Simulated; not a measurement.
Records of electronic-structure calculations.

**BeS (model cell, started as NiAs type): phonons and vibrational spectra**

It takes space group P6_3/mmc (No. 194, hexagonal). Conventional cell: a = 3.271 Å, b = 3.271 Å, c = 5.207 Å, α = 90.00°, β = 90.00°, γ = 120.00°. Nearest to Be lie 6 S at 2.29 Å. S has 6 Be at 2.29 Å nearest. Farther neighbours and most contacts between anions are not listed.

```
Be S
1.0
     3.27099    0.00000    0.00000
    -1.63550    2.83276    0.00000
     0.00000    0.00000    5.20660
Be S
2 2
Direct
  0.00000 0.00000 0.00000
  0.00000 0.00000 0.50000
  0.33333 0.66667 0.25000
  0.66667 0.33333 0.75000
```

```yaml
method: DFT PBEsol, scalar-relativistic, plane waves, PAW; PAW set soft_1
program: unnamed code
settings_of_one_run: cutoff 420 eV, 12×12×8 k-mesh, 3×3×2 q-mesh, fixed occupations, PAW set soft 1
cost: 2 runs, 4.1 min in all on 4 threads of Arm Neoverse V2, shared host (the runs of this entry)
notes: The structure was built from a prototype and need not be the compound’s stable phase. The program’s warnings: phonon interpolation lacks quadrupole term and vibrations at or below zero. The program warns that the interpolation holds no quadrupole term, so branches close to Γ can be off in this crystal. The PAW files were made for PBE and serve the other functionals too. The starting cell was built on a prototype and not taken from a measurement, so the phase need not exist. These are harmonic frequencies at zero temperature: anharmonic shifts, linewidths and thermal expansion are left out.
space_group_within_0p01_a: P6_3/mmc
volume_per_atom: 12.1 Å³
gap_on_the_k_mesh: 1.39 eV
highest_optical_mode_at_the_zone_centre_no_lo_to_term: 595 cm⁻¹
top_of_the_zone_centre_spectrum_with_the_field: 595 cm⁻¹
lowest_optical_zone_centre_mode: -177 cm⁻¹
mean_high_frequency_dielectric_constant: 9.31
largest_born_charge_third_of_the_trace: 2.70 e
lowest_mode_on_the_q_mesh_acoustic_modes_at_gamma_apart: -177 cm⁻¹
highest_frequency_on_the_path_or_at_a_solved_wavevector: 595 cm⁻¹
imaginary_modes_on_the_3x3x2_q_mesh: yes
```

Modes are clearly imaginary (beyond 10i cm⁻¹) at 3 of the 6 irreducible wavevectors, most at Γ (176.6i cm⁻¹), so this structure is not a minimum of the energy. Without the field, the optical modes at Γ span -177 to 595 cm⁻¹ (negative means imaginary).

[Logs are printed without paths, hosts, clocks, repeated set-up lines and the standing remarks that a program may print on its own settings, such as how far it seeks lower states.]

[Hosts, paths, dates, database ids (printed as entryN), source tags and the programs' standing remarks are cut or masked in the printed files.]
